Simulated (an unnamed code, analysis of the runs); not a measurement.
# Conductance against length: trans-(CH=CH)1 chain with isocyanide ends, between Au (111) faces with adatoms, and longer members, part 3 of 5

Wanted: G and thermopower along the series, and a fit against length.

unnamed code; DFT PBE, plane waves, PAW; relaxation of a junction, electrodes held but for their tips (the session's first sound run).

So far, conductance of the junction (G₀): step 3 (the open system, 82 atoms, molecule oligoene 1, isocyanide …) 0.107.

### 5. Relaxing the junction, 86 atoms, molecule oligoene 2, isocyanide ends, units 2

This step: DFT PBE, plane waves, PAW; relaxation of a junction, electrodes held but for their tips (unnamed code).

System of this step: trans-(CH=CH)2 chain with isocyanide ends, between Au (111) faces with adatoms. The cell holds 86 atoms: 74 Au, 6 C, 2 N and 4 H. Cell: a = 8.825 Å, b = 8.825 Å, c = 33.655 Å, α = 90.0°, β = 90.0°, γ = 60.0°. Electrodes: Au (111) 3x3 face with an adatom; the apex atoms were set 12.375 Å apart; the free molecule is [C-]#[N+]/C=C/C=C/[N+]#[C-]. Regions: lower lead, 37 atoms (37 Au); bridge, 12 atoms (6 C, 2 N and 4 H); upper lead, 37 atoms (37 Au). The structure is stacked along c, and the current runs across the ab planes.

The bridge and the electrodes' tips relax, while 72 atoms stay at the lead's spacing, so that the ends still repeat as a lead.

File input.yaml:

```yaml
crystal:
  lattice:
    - [8.8246926292, 0.0, 0.0]
    - [4.4123463146, 7.6424079975, 0.0]
    - [0.0, 0.0, 33.6546757755]
  atoms:
    - { symbol: Au, position: [0.722222222, 0.722222222, 0.0] }
    - { symbol: Au, position: [0.722222222, 0.055555556, 0.0] }
    - { symbol: Au, position: [0.722222222, 0.388888889, 0.0] }
    - { symbol: Au, position: [0.055555556, 0.722222222, 0.0] }
    - { symbol: Au, position: [0.055555556, 0.055555556, 0.0] }
    - { symbol: Au, position: [0.055555556, 0.388888889, 0.0] }
    - { symbol: Au, position: [0.388888889, 0.722222222, 0.0] }
    - { symbol: Au, position: [0.388888889, 0.055555556, 0.0] }
    - { symbol: Au, position: [0.388888889, 0.388888889, 0.0] }
    - { symbol: Au, position: [0.833333333, 0.833333333, 0.071365332] }
    - { symbol: Au, position: [0.833333333, 0.166666667, 0.071365332] }
    - { symbol: Au, position: [0.833333333, 0.5, 0.071365332] }
    - { symbol: Au, position: [0.166666667, 0.833333333, 0.071365332] }
    - { symbol: Au, position: [0.166666667, 0.166666667, 0.071365332] }
    - { symbol: Au, position: [0.166666667, 0.5, 0.071365332] }
    - { symbol: Au, position: [0.5, 0.833333333, 0.071365332] }
    - { symbol: Au, position: [0.5, 0.166666667, 0.071365332] }
    - { symbol: Au, position: [0.5, 0.5, 0.071365332] }
    - { symbol: Au, position: [0.944444444, 0.944444444, 0.142730665] }
    - { symbol: Au, position: [0.944444444, 0.277777778, 0.142730665] }
    - { symbol: Au, position: [0.944444444, 0.611111111, 0.142730665] }
    - { symbol: Au, position: [0.277777778, 0.944444444, 0.142730665] }
    - { symbol: Au, position: [0.277777778, 0.277777778, 0.142730665] }
    - { symbol: Au, position: [0.277777778, 0.611111111, 0.142730665] }
    - { symbol: Au, position: [0.611111111, 0.944444444, 0.142730665] }
    - { symbol: Au, position: [0.611111111, 0.277777778, 0.142730665] }
    - { symbol: Au, position: [0.611111111, 0.611111111, 0.142730665] }
    - { symbol: Au, position: [0.055555556, 0.055555556, 0.214095997] }
    - { symbol: Au, position: [0.055555556, 0.388888889, 0.214095997] }
    - { symbol: Au, position: [0.055555556, 0.722222222, 0.214095997] }
    - { symbol: Au, position: [0.388888889, 0.055555556, 0.214095997] }
    - { symbol: Au, position: [0.388888889, 0.388888889, 0.214095997] }
    - { symbol: Au, position: [0.388888889, 0.722222222, 0.214095997] }
    - { symbol: Au, position: [0.722222222, 0.055555556, 0.214095997] }
    - { symbol: Au, position: [0.722222222, 0.388888889, 0.214095997] }
    - { symbol: Au, position: [0.722222222, 0.722222222, 0.214095997] }
    - { symbol: Au, position: [0.5, 0.5, 0.280465756] }
    - { symbol: C, position: [0.455869007, 0.500000041, 0.339821312] }
    - { symbol: "N", position: [0.430491038, 0.500000064, 0.373954317] }
    - { symbol: C, position: [0.397824925, 0.499999991, 0.416728937] }
    - { symbol: C, position: [0.511708764, 0.49999994, 0.44306985] }
    - { symbol: C, position: [0.488292825, 0.499999663, 0.485564848] }
    - { symbol: C, position: [0.602176515, 0.499999673, 0.511905802] }
    - { symbol: "N", position: [0.569510019, 0.499999669, 0.554680402] }
    - { symbol: C, position: [0.544131666, 0.49999979, 0.588813386] }
    - { symbol: H, position: [0.279813181, 0.49999991, 0.425725307] }
    - { symbol: H, position: [0.627871407, 0.500000052, 0.432149513] }
    - { symbol: H, position: [0.372130204, 0.499999415, 0.496485162] }
    - { symbol: H, position: [0.720188269, 0.499999847, 0.502909495] }
    - { symbol: Au, position: [0.5, 0.5, 0.648168912] }
    - { symbol: Au, position: [0.277777778, 0.277777778, 0.714538671] }
    - { symbol: Au, position: [0.277777778, 0.611111111, 0.714538671] }
    - { symbol: Au, position: [0.277777778, 0.944444444, 0.714538671] }
    - { symbol: Au, position: [0.611111111, 0.277777778, 0.714538671] }
    - { symbol: Au, position: [0.611111111, 0.611111111, 0.714538671] }
    - { symbol: Au, position: [0.611111111, 0.944444444, 0.714538671] }
    - { symbol: Au, position: [0.944444444, 0.277777778, 0.714538671] }
    - { symbol: Au, position: [0.944444444, 0.611111111, 0.714538671] }
    - { symbol: Au, position: [0.944444444, 0.944444444, 0.714538671] }
    - { symbol: Au, position: [0.388888889, 0.388888889, 0.785904003] }
    - { symbol: Au, position: [0.388888889, 0.722222222, 0.785904003] }
    - { symbol: Au, position: [0.388888889, 0.055555556, 0.785904003] }
    - { symbol: Au, position: [0.722222222, 0.388888889, 0.785904003] }
    - { symbol: Au, position: [0.722222222, 0.722222222, 0.785904003] }
    - { symbol: Au, position: [0.722222222, 0.055555556, 0.785904003] }
    - { symbol: Au, position: [0.055555556, 0.388888889, 0.785904003] }
    - { symbol: Au, position: [0.055555556, 0.722222222, 0.785904003] }
    - { symbol: Au, position: [0.055555556, 0.055555556, 0.785904003] }
    - { symbol: Au, position: [0.5, 0.5, 0.857269335] }
    - { symbol: Au, position: [0.5, 0.833333333, 0.857269335] }
    - { symbol: Au, position: [0.5, 0.166666667, 0.857269335] }
    - { symbol: Au, position: [0.833333333, 0.5, 0.857269335] }
    - { symbol: Au, position: [0.833333333, 0.833333333, 0.857269335] }
    - { symbol: Au, position: [0.833333333, 0.166666667, 0.857269335] }
    - { symbol: Au, position: [0.166666667, 0.5, 0.857269335] }
    - { symbol: Au, position: [0.166666667, 0.833333333, 0.857269335] }
    - { symbol: Au, position: [0.166666667, 0.166666667, 0.857269335] }
    - { symbol: Au, position: [0.611111111, 0.611111111, 0.928634668] }
    - { symbol: Au, position: [0.611111111, 0.944444444, 0.928634668] }
    - { symbol: Au, position: [0.611111111, 0.277777778, 0.928634668] }
    - { symbol: Au, position: [0.944444444, 0.611111111, 0.928634668] }
    - { symbol: Au, position: [0.944444444, 0.944444444, 0.928634668] }
    - { symbol: Au, position: [0.944444444, 0.277777778, 0.928634668] }
    - { symbol: Au, position: [0.277777778, 0.611111111, 0.928634668] }
    - { symbol: Au, position: [0.277777778, 0.944444444, 0.928634668] }
    - { symbol: Au, position: [0.277777778, 0.277777778, 0.928634668] }
kpoints:
  mp_grid: { grid: [2, 2, 1] }
scf:
  occupations: { method: fermi_dirac, width: 0.1 }
hamiltonian:
  xc: pbe
relax:
  constraints:
    - { sites: [0, 1, 2, 3, 4, 5, 6, 7, 8, 9, 10, 11, 12, 13, 14, 15, 16, 17, 18, 19, 20, 21, 22, 23, 24, 25, 26, 27, 28, 29, 30, 31, 32, 33, 34, 35, 50, 51, 52, 53, 54, 55, 56, 57, 58, 59, 60, 61, 62, 63, 64, 65, 66, 67, 68, 69, 70, 71, 72, 73, 74, 75, 76, 77, 78, 79, 80, 81, 82, 83, 84, 85] }
  f_tol: 0.05
  max_steps: 35
```

Run with:

```sh
$ dft run input.yaml --threads 16 --pin off --max-ram 61440MiB --backend cuda --events-out ev --progress --plain --runs-dir out --max-vram 78GiB
```

Numbers of over 12 decimals in the logs are rounded to 6 here.

The log of the run:

```text
Warning: the atoms were moved onto the symmetric positions of the space group found under crystal.symmetry.tolerance 1.0e-5 (fractional; no operation is sought that the atoms, as they stand in a round, miss by more than twice it, and no atom is moved by as much as it), and the run uses the moved positions. Before a round's move an operation carried an atom to 1.13e-5 Å from where it should land, the largest such dist [...]
[...]
SCF 1 converged in 10 iterations: F = -975375.354863 eV  dr2 = 6.64e-6
[...]
- { symbol: N, position: [0.531679, 0.501043, 0.554791] }
    - { symbol: C, position: [0.514567, 0.499792, 0.589698] }
    - { symbol: H, position: [0.308317, 0.488770, 0.417282] }
    - { symbol: H, position: [0.641316, 0.507750, 0.437744] }
    - { symbol: H, position: [0.358684, 0.492250, 0.490891] }
    - { symbol: H, position: [0.691683, 0.511230, 0.511352] }
[...]
- { symbol: Au, position: [0.944444, 0.277778, 0.928635] }
    - { symbol: Au, position: [0.277777778, 0.611111, 0.928635] }
    - { symbol: Au, position: [0.277778, 0.944444, 0.928635] }
    - { symbol: Au, position: [0.277778, 0.277778, 0.928635] }
[key lines of the parts left out:]
SCF converged after 7 iterations
```

Elapsed: 20 s, on 1 × NVIDIA GB200 with 16 threads of Arm Neoverse V2, shared host; peak memory 1.8 GiB.

Step by step:

| step | energy less that of the first step (eV) | largest force component (eV/Å) |
| --- | --- | --- |
| 1 | 0.0000 | 3.6818 |
| 2 | -0.3756 | 1.8865 |
| 3 | -0.5113 | 0.4650 |
| 4 | -0.5283 | 0.4692 |
| 5 | -0.5352 | 0.1551 |
| 6 | -0.5384 | 0.1118 |
| 7 | -0.5419 | 0.0704 |
| 8 | -0.5434 | 0.0449 |

The atoms that moved most (Å):

| atom | dx | dy | dz | length |
| --- | --- | --- | --- | --- |
| H49 | -0.202 | 0.086 | 0.284 | 0.359 |
| H46 | 0.202 | -0.086 | -0.284 | 0.359 |
| N44 | -0.329 | 0.008 | 0.004 | 0.329 |
| N39 | 0.329 | -0.008 | -0.004 | 0.329 |
| C43 | -0.240 | 0.025 | 0.137 | 0.278 |
| C40 | 0.240 | -0.025 | -0.137 | 0.278 |
| C45 | -0.262 | -0.002 | 0.030 | 0.264 |
| C38 | 0.262 | 0.002 | -0.030 | 0.264 |

The largest force component on a free atom ends at 0.045 eV/Å, under the limit of 0.05. The apex atoms end 12.36 Å apart, and their nearest bridge atoms lie at 1.97 Å (Au–C) and 1.97 Å (Au–C).

### 6. Transmission, 86 atoms, molecule oligoene 2, isocyanide ends, units 2

This step: DFT PBE, plane waves, PAW; transmission of a junction between electrodes (unnamed code).

The transmission is computed for this geometry in the same way.

File input.yaml:

```yaml
crystal:
  lattice:
    - [8.8246926292, 0.0, 0.0]
    - [4.4123463146, 7.6424079975, 0.0]
    - [0.0, 0.0, 33.6546757755]
  atoms:
    - { symbol: Au, position: [0.722222222, 0.722222222, 3.7e-09] }
    - { symbol: Au, position: [0.722222222, 0.055555556, 3.7e-09] }
    - { symbol: Au, position: [0.722222222, 0.388888889, 3.7e-09] }
    - { symbol: Au, position: [0.055555556, 0.722222222, 3.7e-09] }
    - { symbol: Au, position: [0.055555556, 0.055555556, 3.7e-09] }
    - { symbol: Au, position: [0.055555556, 0.388888889, 3.7e-09] }
    - { symbol: Au, position: [0.388888889, 0.722222222, 3.7e-09] }
    - { symbol: Au, position: [0.388888889, 0.055555556, 3.7e-09] }
    - { symbol: Au, position: [0.388888889, 0.388888889, 3.7e-09] }
    - { symbol: Au, position: [0.833333333, 0.833333333, 0.0713653362] }
    - { symbol: Au, position: [0.833333333, 0.166666667, 0.0713653362] }
    - { symbol: Au, position: [0.833333333, 0.5, 0.0713653362] }
    - { symbol: Au, position: [0.166666667, 0.833333333, 0.0713653362] }
    - { symbol: Au, position: [0.166666667, 0.166666667, 0.0713653362] }
    - { symbol: Au, position: [0.166666667, 0.5, 0.0713653362] }
    - { symbol: Au, position: [0.5, 0.833333333, 0.0713653362] }
    - { symbol: Au, position: [0.5, 0.166666667, 0.0713653362] }
    - { symbol: Au, position: [0.5, 0.5, 0.0713653362] }
    - { symbol: Au, position: [0.944444444, 0.944444444, 0.1427306687] }
    - { symbol: Au, position: [0.944444444, 0.277777778, 0.1427306687] }
    - { symbol: Au, position: [0.944444444, 0.611111111, 0.1427306687] }
    - { symbol: Au, position: [0.277777778, 0.944444444, 0.1427306687] }
    - { symbol: Au, position: [0.277777778, 0.277777778, 0.1427306687] }
    - { symbol: Au, position: [0.277777778, 0.611111111, 0.1427306687] }
    - { symbol: Au, position: [0.611111111, 0.944444444, 0.1427306687] }
    - { symbol: Au, position: [0.611111111, 0.277777778, 0.1427306687] }
    - { symbol: Au, position: [0.611111111, 0.611111111, 0.1427306687] }
    - { symbol: Au, position: [0.055555556, 0.055555556, 0.2140960007] }
    - { symbol: Au, position: [0.055555556, 0.388888889, 0.2140960007] }
    - { symbol: Au, position: [0.055555556, 0.722222222, 0.2140960007] }
    - { symbol: Au, position: [0.388888889, 0.055555556, 0.2140960007] }
    - { symbol: Au, position: [0.388888889, 0.388888889, 0.2140960007] }
    - { symbol: Au, position: [0.388888889, 0.722222222, 0.2140960007] }
    - { symbol: Au, position: [0.722222222, 0.055555556, 0.2140960007] }
    - { symbol: Au, position: [0.722222222, 0.388888889, 0.2140960007] }
    - { symbol: Au, position: [0.722222222, 0.722222222, 0.2140960007] }
    - { symbol: Au, position: [0.498491628, 0.5036391183, 0.2806229192] }
    - { symbol: C, position: [0.485433161, 0.5002079993, 0.3389369047] }
    - { symbol: "N", position: [0.4683211993, 0.4989569117, 0.3738439527] }
    - { symbol: C, position: [0.4266793637, 0.4967529202, 0.4126654901] }
    - { symbol: C, position: [0.5231063895, 0.5015301459, 0.4440769462] }
    - { symbol: C, position: [0.4768936105, 0.4984698541, 0.4845577291] }
    - { symbol: C, position: [0.5733206363, 0.5032470798, 0.5159691852] }
    - { symbol: "N", position: [0.5316788007, 0.5010430883, 0.5547907226] }
    - { symbol: C, position: [0.514566839, 0.4997920007, 0.5896977706] }
    - { symbol: H, position: [0.3083165177, 0.4887695457, 0.4172824324] }
    - { symbol: H, position: [0.6413164169, 0.5077501514, 0.437743525] }
    - { symbol: H, position: [0.3586835831, 0.4922498486, 0.4908911503] }
    - { symbol: H, position: [0.6916834823, 0.5112304543, 0.5113522429] }
    - { symbol: Au, position: [0.501508372, 0.4963608817, 0.6480117561] }
    - { symbol: Au, position: [0.277777778, 0.277777778, 0.7145386747] }
    - { symbol: Au, position: [0.277777778, 0.611111111, 0.7145386747] }
    - { symbol: Au, position: [0.277777778, 0.944444444, 0.7145386747] }
    - { symbol: Au, position: [0.611111111, 0.277777778, 0.7145386747] }
    - { symbol: Au, position: [0.611111111, 0.611111111, 0.7145386747] }
    - { symbol: Au, position: [0.611111111, 0.944444444, 0.7145386747] }
    - { symbol: Au, position: [0.944444444, 0.277777778, 0.7145386747] }
    - { symbol: Au, position: [0.944444444, 0.611111111, 0.7145386747] }
    - { symbol: Au, position: [0.944444444, 0.944444444, 0.7145386747] }
    - { symbol: Au, position: [0.388888889, 0.388888889, 0.7859040067] }
    - { symbol: Au, position: [0.388888889, 0.722222222, 0.7859040067] }
    - { symbol: Au, position: [0.388888889, 0.055555556, 0.7859040067] }
    - { symbol: Au, position: [0.722222222, 0.388888889, 0.7859040067] }
    - { symbol: Au, position: [0.722222222, 0.722222222, 0.7859040067] }
    - { symbol: Au, position: [0.722222222, 0.055555556, 0.7859040067] }
    - { symbol: Au, position: [0.055555556, 0.388888889, 0.7859040067] }
    - { symbol: Au, position: [0.055555556, 0.722222222, 0.7859040067] }
    - { symbol: Au, position: [0.055555556, 0.055555556, 0.7859040067] }
    - { symbol: Au, position: [0.5, 0.5, 0.8572693392] }
    - { symbol: Au, position: [0.5, 0.833333333, 0.8572693392] }
    - { symbol: Au, position: [0.5, 0.166666667, 0.8572693392] }
    - { symbol: Au, position: [0.833333333, 0.5, 0.8572693392] }
    - { symbol: Au, position: [0.833333333, 0.833333333, 0.8572693392] }
    - { symbol: Au, position: [0.833333333, 0.166666667, 0.8572693392] }
    - { symbol: Au, position: [0.166666667, 0.5, 0.8572693392] }
    - { symbol: Au, position: [0.166666667, 0.833333333, 0.8572693392] }
    - { symbol: Au, position: [0.166666667, 0.166666667, 0.8572693392] }
    - { symbol: Au, position: [0.611111111, 0.611111111, 0.9286346717] }
    - { symbol: Au, position: [0.611111111, 0.944444444, 0.9286346717] }
    - { symbol: Au, position: [0.611111111, 0.277777778, 0.9286346717] }
    - { symbol: Au, position: [0.944444444, 0.611111111, 0.9286346717] }
    - { symbol: Au, position: [0.944444444, 0.944444444, 0.9286346717] }
    - { symbol: Au, position: [0.944444444, 0.277777778, 0.9286346717] }
    - { symbol: Au, position: [0.277777778, 0.611111111, 0.9286346717] }
    - { symbol: Au, position: [0.277777778, 0.944444444, 0.9286346717] }
    - { symbol: Au, position: [0.277777778, 0.277777778, 0.9286346717] }
kpoints:
  mp_grid: { grid: [4, 4, 1] }
scf:
  occupations: { method: fermi_dirac, width: 0.1 }
hamiltonian:
  xc: pbe
output:
  transmission: { leads: [[77, 0]], e_range: [-0.7, 0.7], de: 0.035, kmesh: [4, 4] }
  dos: { projected: true, e_range: [-5, 4] }
  write_potential: true
  write_density: true
  volumetric_format: npy
```

The log of the run:

```text
[...]
Crystal: 86 atoms, lattice volume = 2269.735 Å³
Basis set: ecut = 420 eV, 44423 PW (Γ)
Bands: 867, of which v1, the nominal top of the filled ones, is band 722 counted from 1 (721 counted from 0)
Symmetry: 2 space group operations
[...]
k-points: 10 of 16
[...]
transmission: 520 of 520 steps passed
[...]
SCF converged after 11 iterations
[...]
--- Transmission ---
  basis      : 595 plane waves across, 52 finite elements along
  points     : 10, standing for a mesh of 4 x 4
  on the GPU : 10 of these points
[...]
filled         : 0.2 meV over the level at which it is neutral
    channels       : 7.687500e0 a spin
[...]
junction   : crystal 0 to crystal 0, -0.50 to 30.75 Å
    transmission   : 8.724331e-2 a spin
[...]
resistance     : 8.7215e-2 Ω µm² beyond half of each lead's own
```

Elapsed: 3.2 min, on 1 × NVIDIA GB200 with 16 threads; peak memory 19 GiB; 24 min of CPU time.

The transmission, one spin by energy, zero at the Fermi level:

| energy (eV) | transmission, one spin |
| --- | --- |
| -0.700 | 0.00426 |
| -0.665 | 0.00459 |
| -0.630 | 0.00494 |
| -0.595 | 0.00534 |
| -0.560 | 0.00580 |
| -0.525 | 0.00632 |
| -0.490 | 0.00694 |
| -0.420 | 0.00892 |
| -0.385 | 0.0102 |
| -0.350 | 0.0116 |
| -0.315 | 0.0134 |
| -0.280 | 0.0156 |
| -0.245 | 0.0184 |
| -0.210 | 0.0219 |
| -0.175 | 0.0263 |
| -0.140 | 0.0322 |
| -0.105 | 0.0399 |
| -0.070 | 0.0506 |
| -0.035 | 0.0656 |
| 0.000 | 0.0872 |
| 0.035 | 0.120 |
| 0.070 | 0.170 |
| 0.105 | 0.252 |
| 0.140 | 0.385 |
| 0.175 | 0.591 |
| 0.210 | 0.841 |
| 0.245 | 0.969 |
| 0.280 | 0.888 |
| 0.315 | 0.71 |
| 0.350 | 0.490 |
| 0.385 | 0.328 |
| 0.420 | 0.236 |
| 0.490 | 0.144 |
| 0.525 | 0.120 |
| 0.560 | 0.102 |
| 0.595 | 0.0900 |
| 0.630 | 0.0797 |
| 0.665 | 0.0720 |
| 0.700 | 0.0662 |

The conductance is 0.0985 G₀. The conductance is 0.92 times that of the last run that gave one. The lead's Hamiltonian steps by 21.6 meV, which the program lets pass, though it counts in the error estimate. The largest term of the program's error estimate is 40 %, from the steps of its leads' Hamiltonians or their offsets.

### 7. Landauer integrals, 86 atoms

This step: Landauer integrals over the computed T(E), interpolated linearly between its energies (analysis of the runs above).

The thermopower is -72.6 μV/K. The Lorenz ratio is 1.22, where the Wiedemann-Franz law gives 1. These values rest on a semilocal level alignment and on the mesh across the current. Moving the level by up to 0.1 eV either way gives -81 to -54 μV/K.

(Part 3 of 5 ends here.)

[Logs are printed without paths, hosts, clocks, repeated set-up lines and the standing remarks that a program may print on its own settings, such as how far it seeks lower states.]

[Hosts, paths, dates, database ids (printed as entryN), source tags and the programs' standing remarks are cut or masked in the printed files.]
